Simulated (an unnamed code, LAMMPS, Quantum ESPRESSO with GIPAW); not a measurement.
# 29Si and 7Li NMR of a model of silicate glass, part 2 of 3

LAMMPS, the unnamed code and Quantum ESPRESSO with GIPAW; PBEsol.

So far: Making the glass; DFT relaxation.

### 3. Electric field gradients

Quadrupolar couplings follow from the ground-state density, with its shape near the nuclei restored by PAW, so they come from a single point.

This step: DFT, PBEsol, plane waves, PAW, scalar-relativistic, field gradients; PAW set soft_1, on the relaxed atoms.

input.yaml reads:

```yaml
crystal:
  lattice:
    - [7.2677699, 0.25067472, 0.37732014]
    - [0.25067472, 7.26005365, 0.26595863]
    - [0.37732014, 0.26595863, 7.15400086]
  atoms:
    - { symbol: Si, position: [0.1978388, 0.35187813, 0.31715526] }
    - { symbol: Si, position: [0.04715926, 0.72511555, 0.32431966] }
[... 22 atom lines left out ...]
    - { symbol: O, position: [0.68059579, 0.13346882, 0.2518683] }
    - { symbol: O, position: [0.54060996, 0.96668071, 0.5771959] }
    - { symbol: O, position: [0.14637127, 0.15634344, 0.25457126] }
    - { symbol: O, position: [0.83551781, 0.15346828, 0.56743488] }
    - { symbol: O, position: [0.84530299, 0.81714056, 0.4088079] }
    - { symbol: O, position: [0.33149727, 0.45803871, 0.14783019] }
  symmetry: { detect: false }
kpoints:
  mp_grid: { grid: [2, 2, 2] }
scf:
  occupations: { method: fixed }
hamiltonian:
  xc: pbesol
  pseudopotentials:
    kind: paw
    frozen_core: stored
    paw: { folder: soft_1 }
    xc_functional: pbe
output:
  forces: true
  stress: true
  efg: { quadrupole_moments_barn: { Ba: 0.236, Li: -0.0401, O: -0.02558 } }
  write_density: true
  write_potential: true
  elf: true
  volumetric_format: npy
```

On the command line:

```
dft run input.yaml --threads 4 --pin off --max-ram 14336MiB --backend cpu --events-out ev --progress --plain --runs-dir out
```

The log of the run:

```text
[... set-up, SCF cycles and energies left out ...]
--- PAW observables at the nuclei: V_zz in 10²¹ V/m², potentials from the cell's mean, atoms counted from 1 ---
  atom   1  Si V_zz =    +3.246928   η = 0.9576   by run symmetry: not_imposed
            electrostatic potential = -1358.132603 V   contact ρ = none
  atom   2  Si V_zz =    -2.387192   η = 0.1816   by run symmetry: not_imposed
            electrostatic potential = -1357.611179 V   contact ρ = none
  atom   3  Si V_zz =    +3.020029   η = 0.5556   by run symmetry: not_imposed
            electrostatic potential = -1358.559783 V   contact ρ = none
  atom   4  Si V_zz =    +2.844446   η = 0.5412   by run symmetry: not_imposed
            electrostatic potential = -1358.671118 V   contact ρ = none
  atom   5  Si V_zz =    +2.898512   η = 0.2923   by run symmetry: not_imposed
            electrostatic potential = -1358.432209 V   contact ρ = none
  atom   6  Ba V_zz =    +8.505133   η = 0.8997   by run symmetry: not_imposed   C_q = +48.5342 MHz
            electrostatic potential = -9622.107383 V   contact ρ = none
  atom   7  Ba V_zz =   -11.473463   η = 0.6633   by run symmetry: not_imposed   C_q = -65.4728 MHz
            electrostatic potential = -9622.474570 V   contact ρ = none
  atom   8  Ba V_zz =   -18.503646   η = 0.2465   by run symmetry: not_imposed   C_q = -105.5902 MHz
            electrostatic potential = -9622.276709 V   contact ρ = none
  atom   9  Li V_zz =    +0.150330   η = 0.9312   by run symmetry: not_imposed   C_q = -0.1458 MHz
            electrostatic potential = -170.117545 V   contact ρ = none
  atom  10  Li V_zz =    +0.145653   η = 0.4281   by run symmetry: not_imposed   C_q = -0.1412 MHz
            electrostatic potential = -170.798739 V   contact ρ = none
  atom  11  Li V_zz =    +0.345827   η = 0.2394   by run symmetry: not_imposed   C_q = -0.3353 MHz
            electrostatic potential = -169.979169 V   contact ρ = none
  atom  12  Li V_zz =    +0.081236   η = 0.8275   by run symmetry: not_imposed   C_q = -0.0788 MHz
            electrostatic potential = -170.423399 V   contact ρ = none
  atom  13  Li V_zz =    -0.196043   η = 0.7460   by run symmetry: not_imposed   C_q = +0.1901 MHz
            electrostatic potential = -170.872866 V   contact ρ = none
  atom  14  Li V_zz =    -0.289314   η = 0.5724   by run symmetry: not_imposed   C_q = +0.2805 MHz
            electrostatic potential = -170.648613 V   contact ρ = none
  atom  15  O  V_zz =    +5.452640   η = 0.1607   by run symmetry: not_imposed   C_q = -3.3726 MHz
            electrostatic potential = -622.185676 V   contact ρ = none
  atom  16  O  V_zz =    +4.291710   η = 0.3973   by run symmetry: not_imposed   C_q = -2.6545 MHz
            electrostatic potential = -622.123423 V   contact ρ = none
  atom  17  O  V_zz =    +4.471781   η = 0.2973   by run symmetry: not_imposed   C_q = -2.7659 MHz
            electrostatic potential = -622.256803 V   contact ρ = none
  atom  18  O  V_zz =    +8.393210   η = 0.2999   by run symmetry: not_imposed   C_q = -5.1914 MHz
            electrostatic potential = -621.327711 V   contact ρ = none
  atom  19  O  V_zz =    +4.871808   η = 0.3141   by run symmetry: not_imposed   C_q = -3.0133 MHz
            electrostatic potential = -622.029976 V   contact ρ = none
  atom  20  O  V_zz =    +6.663708   η = 0.8189   by run symmetry: not_imposed   C_q = -4.1216 MHz
            electrostatic potential = -620.869141 V   contact ρ = none
  atom  21  O  V_zz =    +5.270419   η = 0.1537   by run symmetry: not_imposed   C_q = -3.2599 MHz
            electrostatic potential = -622.658952 V   contact ρ = none
  atom  22  O  V_zz =    +4.337156   η = 0.4052   by run symmetry: not_imposed   C_q = -2.6826 MHz
            electrostatic potential = -622.529941 V   contact ρ = none
  atom  23  O  V_zz =    +5.118991   η = 0.3629   by run symmetry: not_imposed   C_q = -3.1662 MHz
            electrostatic potential = -622.536780 V   contact ρ = none
  atom  24  O  V_zz =    +4.703880   η = 0.5580   by run symmetry: not_imposed   C_q = -2.9095 MHz
            electrostatic potential = -622.152681 V   contact ρ = none
  atom  25  O  V_zz =    +3.805725   η = 0.0722   by run symmetry: not_imposed   C_q = -2.3539 MHz
            electrostatic potential = -622.523237 V   contact ρ = none
  atom  26  O  V_zz =    +4.082328   η = 0.4273   by run symmetry: not_imposed   C_q = -2.5250 MHz
            electrostatic potential = -622.400782 V   contact ρ = none
  atom  27  O  V_zz =    +3.756113   η = 0.1777   by run symmetry: not_imposed   C_q = -2.3232 MHz
            electrostatic potential = -622.279855 V   contact ρ = none
  atom  28  O  V_zz =    +4.885982   η = 0.5614   by run symmetry: not_imposed   C_q = -3.0221 MHz
            electrostatic potential = -622.489814 V   contact ρ = none
  atom  29  O  V_zz =    +7.973161   η = 0.5023   by run symmetry: not_imposed   C_q = -4.9316 MHz
            electrostatic potential = -620.863564 V   contact ρ = none
  atom  30  O  V_zz =    +8.605530   η = 0.1190   by run symmetry: not_imposed   C_q = -5.3227 MHz
            electrostatic potential = -621.223854 V   contact ρ = none
--- Band table (eV; the first three rows and the last of 8) ---
[...]
```

Elapsed: 12 s, on 4 threads of Arm Neoverse V1, shared host; peak memory 1.2 GiB.

The largest coupling is 105.6 MHz, on Ba8 (Ba[7]).

ELF in the ac plane at fractional y = 0.801, with atoms of Si and Li and O within 0.2 Å of it. It is the smooth field of the valence electrons, not physical close to the nuclei.

Values, 10 rows by 16 columns, each cell a mean:
```
0.27 0.33 0.30 0.14 0.04 0.02 0.05 0.08 0.06 0.03 0.18 0.56 0.75 0.73 0.61 0.23
0.22 0.22 0.36 0.31 0.14 0.04 0.05 0.07 0.04 0.02 0.07 0.23 0.46 0.51 0.40 0.23
0.22 0.20 0.24 0.24 0.08 0.19 0.14 0.04 0.05 0.06 0.04 0.03 0.08 0.11 0.12 0.19
0.04 0.05 0.09 0.11 0.10 0.67 0.64 0.06 0.22 0.30 0.15 0.04 0.05 0.07 0.05 0.04
0.09 0.33 0.64 0.74 0.60 0.26 0.06 0.09 0.34 0.33 0.11 0.14 0.50 0.67 0.57 0.25
0.27 0.55 0.78 0.68 0.80 0.71 0.20 0.04 0.09 0.08 0.08 0.45 0.80 0.63 0.72 0.70
0.24 0.29 0.59 0.67 0.66 0.40 0.12 0.09 0.06 0.02 0.06 0.40 0.75 0.75 0.76 0.69
0.53 0.61 0.44 0.19 0.10 0.23 0.55 0.69 0.59 0.23 0.02 0.06 0.21 0.30 0.26 0.28
0.76 0.57 0.73 0.63 0.14 0.45 0.81 0.85 0.79 0.45 0.05 0.04 0.07 0.05 0.07 0.45
0.75 0.75 0.76 0.63 0.15 0.19 0.56 0.67 0.54 0.19 0.07 0.32 0.54 0.46 0.26 0.32
```
Columns run along a (7.3 Å), rows up along c (7.2 Å). Atoms in or near the plane, at fractional coordinates: Si at (0.02, 0.89), Li at (0.36, 0.65), O at (0.09, 0.11), O at (0.85, 0.41).

Electrostatic potential energy in the ac plane at fractional y = 0.801, with atoms of Si and Li and O within 0.2 Å of it. With pseudopotentials it is smooth inside the atoms' cores, unlike the true potential.

Ten even steps from '0' (-30 eV) to '9' (11 eV), each cell a mean:
```
00589999888999998850
62279999999999987731
31279999999999988850
22689999999999899974
77899877899999999998
99999732589999999999
99999720379999999999
99999853589999999999
99998888899999999999
89831389999999973379
67610179999999940017
22541389999999950014
00377899989999995354
11379998888899999985
54589987667889999997
51159986446789999999
30028986445789999999
50038987666889999998
44479998778899999985
```
Columns run along a (7.3 Å; values clipped at the 3rd and 97th percentile), rows up along c (7.2 Å). Atoms in or near the plane, at fractional coordinates: Si at (0.02, 0.89), Li at (0.36, 0.65), O at (0.09, 0.11), O at (0.85, 0.41).

### 4. The SCF step for GIPAW

The magnetic response is built on the occupied wave functions of its own program, converged tightly since errors pass straight into the currents.

A patched development version of Quantum ESPRESSO. The PAW files were made with ld1.x from the pslibrary 1.0.0 recipes, with GIPAW reconstruction switched on.

scf.in reads:

```
&control
  calculation = 'scf'
  prefix = 'x'
  outdir = './tmp/'
  pseudo_dir = './'
/
&system
  ibrav = 0
  nat = 30
  ntyp = 4
  ecutwfc = 50
  ecutrho = 330
  nbnd = 82
  nosym = .true.
/
&electrons
  conv_thr = 1.0d-09
  mixing_beta = 0.7
  electron_maxstep = 100
/
ATOMIC_SPECIES
  Si 28.085 Si.pbesol-n-kjpaw_psl.1.0.0-gipaw.UPF
  Ba 137.327 Ba.pbesol-spn-kjpaw_psl.1.0.0-gipaw.UPF
  Li 6.940 Li.pbesol-sl-kjpaw_psl.1.0.0-gipaw.UPF
  O 15.999 O.pbesol-n-kjpaw_psl.1.0.0-gipaw.UPF
CELL_PARAMETERS angstrom
  7.26776990 0.25067472 0.37732014
  0.25067472 7.26005365 0.26595863
  0.37732014 0.26595863 7.15400086
ATOMIC_POSITIONS crystal
  Si 0.19783880 0.35187813 0.31715526
  Si 0.04715926 0.72511555 0.32431966
  Si 0.01593192 0.81606602 0.89408839
  Si 0.72746733 0.02158464 0.44610429
  Si 0.48175161 0.43871442 0.95552332
  Ba 0.63387434 0.45545751 0.41355238
  Ba 0.93614718 0.24969776 0.97778501
  Ba 0.43291079 0.93746381 0.13050717
  Li 0.73532911 0.67184115 0.83808694
  Li 0.35776265 0.81179945 0.65001610
  Li 0.08366179 0.03857138 0.52510740
  Li 0.35485607 0.14485257 0.68994805
  Li 0.66914210 0.06776563 0.77112172
  Li 0.21503628 0.54446091 0.65387571
  O 0.15821273 0.96350804 0.78066330
  O 0.28762204 0.33639633 0.51428343
  O 0.44581906 0.58878484 0.77923848
  O 0.09439366 0.80070657 0.10645303
  O 0.21758207 0.76255635 0.43882518
  O 0.00922535 0.50104163 0.33203447
  O 1.01013792 0.61355627 0.81460646
  O 0.66993771 0.49553813 0.03661217
  O 0.80238118 0.90454537 0.91972042
  O 0.48457196 0.22845003 0.88840523
  O 0.68059579 0.13346882 0.25186830
  O 0.54060996 0.96668071 0.57719590
  O 0.14637127 0.15634344 0.25457126
  O 0.83551781 0.15346828 0.56743488
  O 0.84530299 0.81714056 0.40880790
  O 0.33149727 0.45803871 0.14783019
K_POINTS automatic
  2 2 2 1 1 1
```

On the command line:

```
mpirun -np 4 pw.x -nk 2 -in scf.in > scf.out
```

The log of the run:

```text
[...]
as large as its charge; the limit is 4.5
     Functions over the limit replaced by smooth ones with the moment of the charge, as mend_augmentation asks: 4
     This moves results (see INPUT_PW). Waves and levels in the save fit builds from 8.0dev_s219 on

     bravais-lattice index     =            0
     lattice parameter (alat)  =      13.7607  a.u.
     unit-cell volume          =    2534.1996 (a.u.)^3
     number of atoms/cell      =           30
     number of atomic types    =            4
     number of electrons       =       164.00
     number of Kohn-Sham states=           82
     kinetic-energy cutoff     =      50.0000  Ry
     charge density cutoff     =     330.0000  Ry
     scf convergence threshold =      1.0E-09
     mixing beta               =       0.7000
     number of iterations used =            8  plain     mixing
     Exchange-correlation= SLA-PW-PSX-PSC
                           (   1   4  10   8   0   0   0)
[...]
Si                4.00    28.08500     Si( 1.00)
     Ba               10.00   137.32700     Ba( 1.00)
     Li                3.00     6.94000     Li( 1.00)
     O                 6.00    15.99900     O ( 1.00)

     No symmetry found
[...]
number of k points=     4
[...]
Dense  grid:   256561 G-vectors     FFT dimensions: (  80,  80,  80)

     Smooth grid:   121047 G-vectors     FFT dimensions: (  64,  64,  64)

     Check: negative core charge=   -0.000003

     Initial potential from superposition of free atoms

     starting charge     163.9215, renormalised to     164.0000
     Starting wfcs are  129 randomized atomic wfcs

     Self-consistent Calculation

     iteration #  1     ecut=    50.00 Ry     beta= 0.70
     Davidson diagonalization with overlap
     ethr =  1.00E-02,  avg # of iterations =  2.0

     total energy              =   -2263.26058258 Ry
     estimated scf accuracy    <       8.55134020 Ry

     iteration #  2     ecut=    50.00 Ry     beta= 0.70
     Davidson diagonalization with overlap
     ethr =  5.21E-03,  avg # of iterations =  5.0

     total energy              =   -2267.53374727 Ry
     estimated scf accuracy    <       9.54883809 Ry

     iteration #  3     ecut=    50.00 Ry     beta= 0.70
     Davidson diagonalization with overlap
     ethr =  5.21E-03,  avg # of iterations =  2.0

     total energy              =   -2266.83766594 Ry
     estimated scf accuracy    <       2.29200052 Ry

     iteration #  4     ecut=    50.00 Ry     beta= 0.70
     Davidson diagonalization with overlap
     ethr =  1.40E-03,  avg # of iterations =  6.5

     total energy              =   -2269.27716717 Ry
     estimated scf accuracy    <       2.17367506 Ry

     iteration #  5     ecut=    50.00 Ry     beta= 0.70
     Davidson diagonalization with overlap
     ethr =  1.33E-03,  avg # of iterations =  1.0

     total energy              =   -2268.68304821 Ry
     estimated scf accuracy    <       1.37667153 Ry

     iteration #  6     ecut=    50.00 Ry     beta= 0.70
     Davidson diagonalization with overlap
     ethr =  8.39E-04,  avg # of iterations =  3.5

     total energy              =   -2268.95728010 Ry
     estimated scf accuracy    <       0.06253693 Ry

[...]
total energy              =   -2269.07797255 Ry
[...]
iteration # 29     ecut=    50.00 Ry     beta= 0.70
     Davidson diagonalization with overlap
     ethr =  4.19E-12,  avg # of iterations =  5.8

     total energy              =   -2269.07797255 Ry
     estimated scf accuracy    <          2.0E-09 Ry

     iteration # 30     ecut=    50.00 Ry     beta= 0.70
     Davidson diagonalization with overlap
     ethr =  1.21E-12,  avg # of iterations =  4.8

     total energy              =   -2269.07797255 Ry
     estimated scf accuracy    <          1.5E-09 Ry

     iteration # 31     ecut=    50.00 Ry     beta= 0.70
     Davidson diagonalization with overlap
     ethr =  9.09E-13,  avg # of iterations =  5.5

     End of self-consistent calculation
     [one-electron energies left out]

!    total energy              =   -2269.07797255 Ry
     total all-electron energy =    -54183.233572 Ry
     estimated scf accuracy    <          2.7E-10 Ry

     The total energy is the sum of the following terms:
     one-electron contribution =    -266.37760238 Ry
     hartree contribution      =     222.82310889 Ry
     xc contribution           =    -232.93918818 Ry
     ewald contribution        =    -567.79619163 Ry
     one-center paw contrib.   =   -1424.78809924 Ry

     convergence has been achieved in  31 iterations
[...]
JOB DONE.
```

(Continued in part 3 of 3.)

[Banner, clock, file and message-heading lines were taken out of the pw.x and gipaw.x logs.]

[Logs are printed without paths, hosts, clocks, repeated set-up lines and the standing remarks that a program may print on its own settings, such as how far it seeks lower states.]

[Hosts, paths, dates, database ids (printed as entryN), source tags and the programs' standing remarks are cut or masked in the printed files.]

[Where a shifted k mesh is named, it is that of the shielding runs; field gradients and relaxations by the unnamed code can have run on the unshifted mesh.]

[This study's Quantum ESPRESSO runs used a patched development version (8.0dev).]
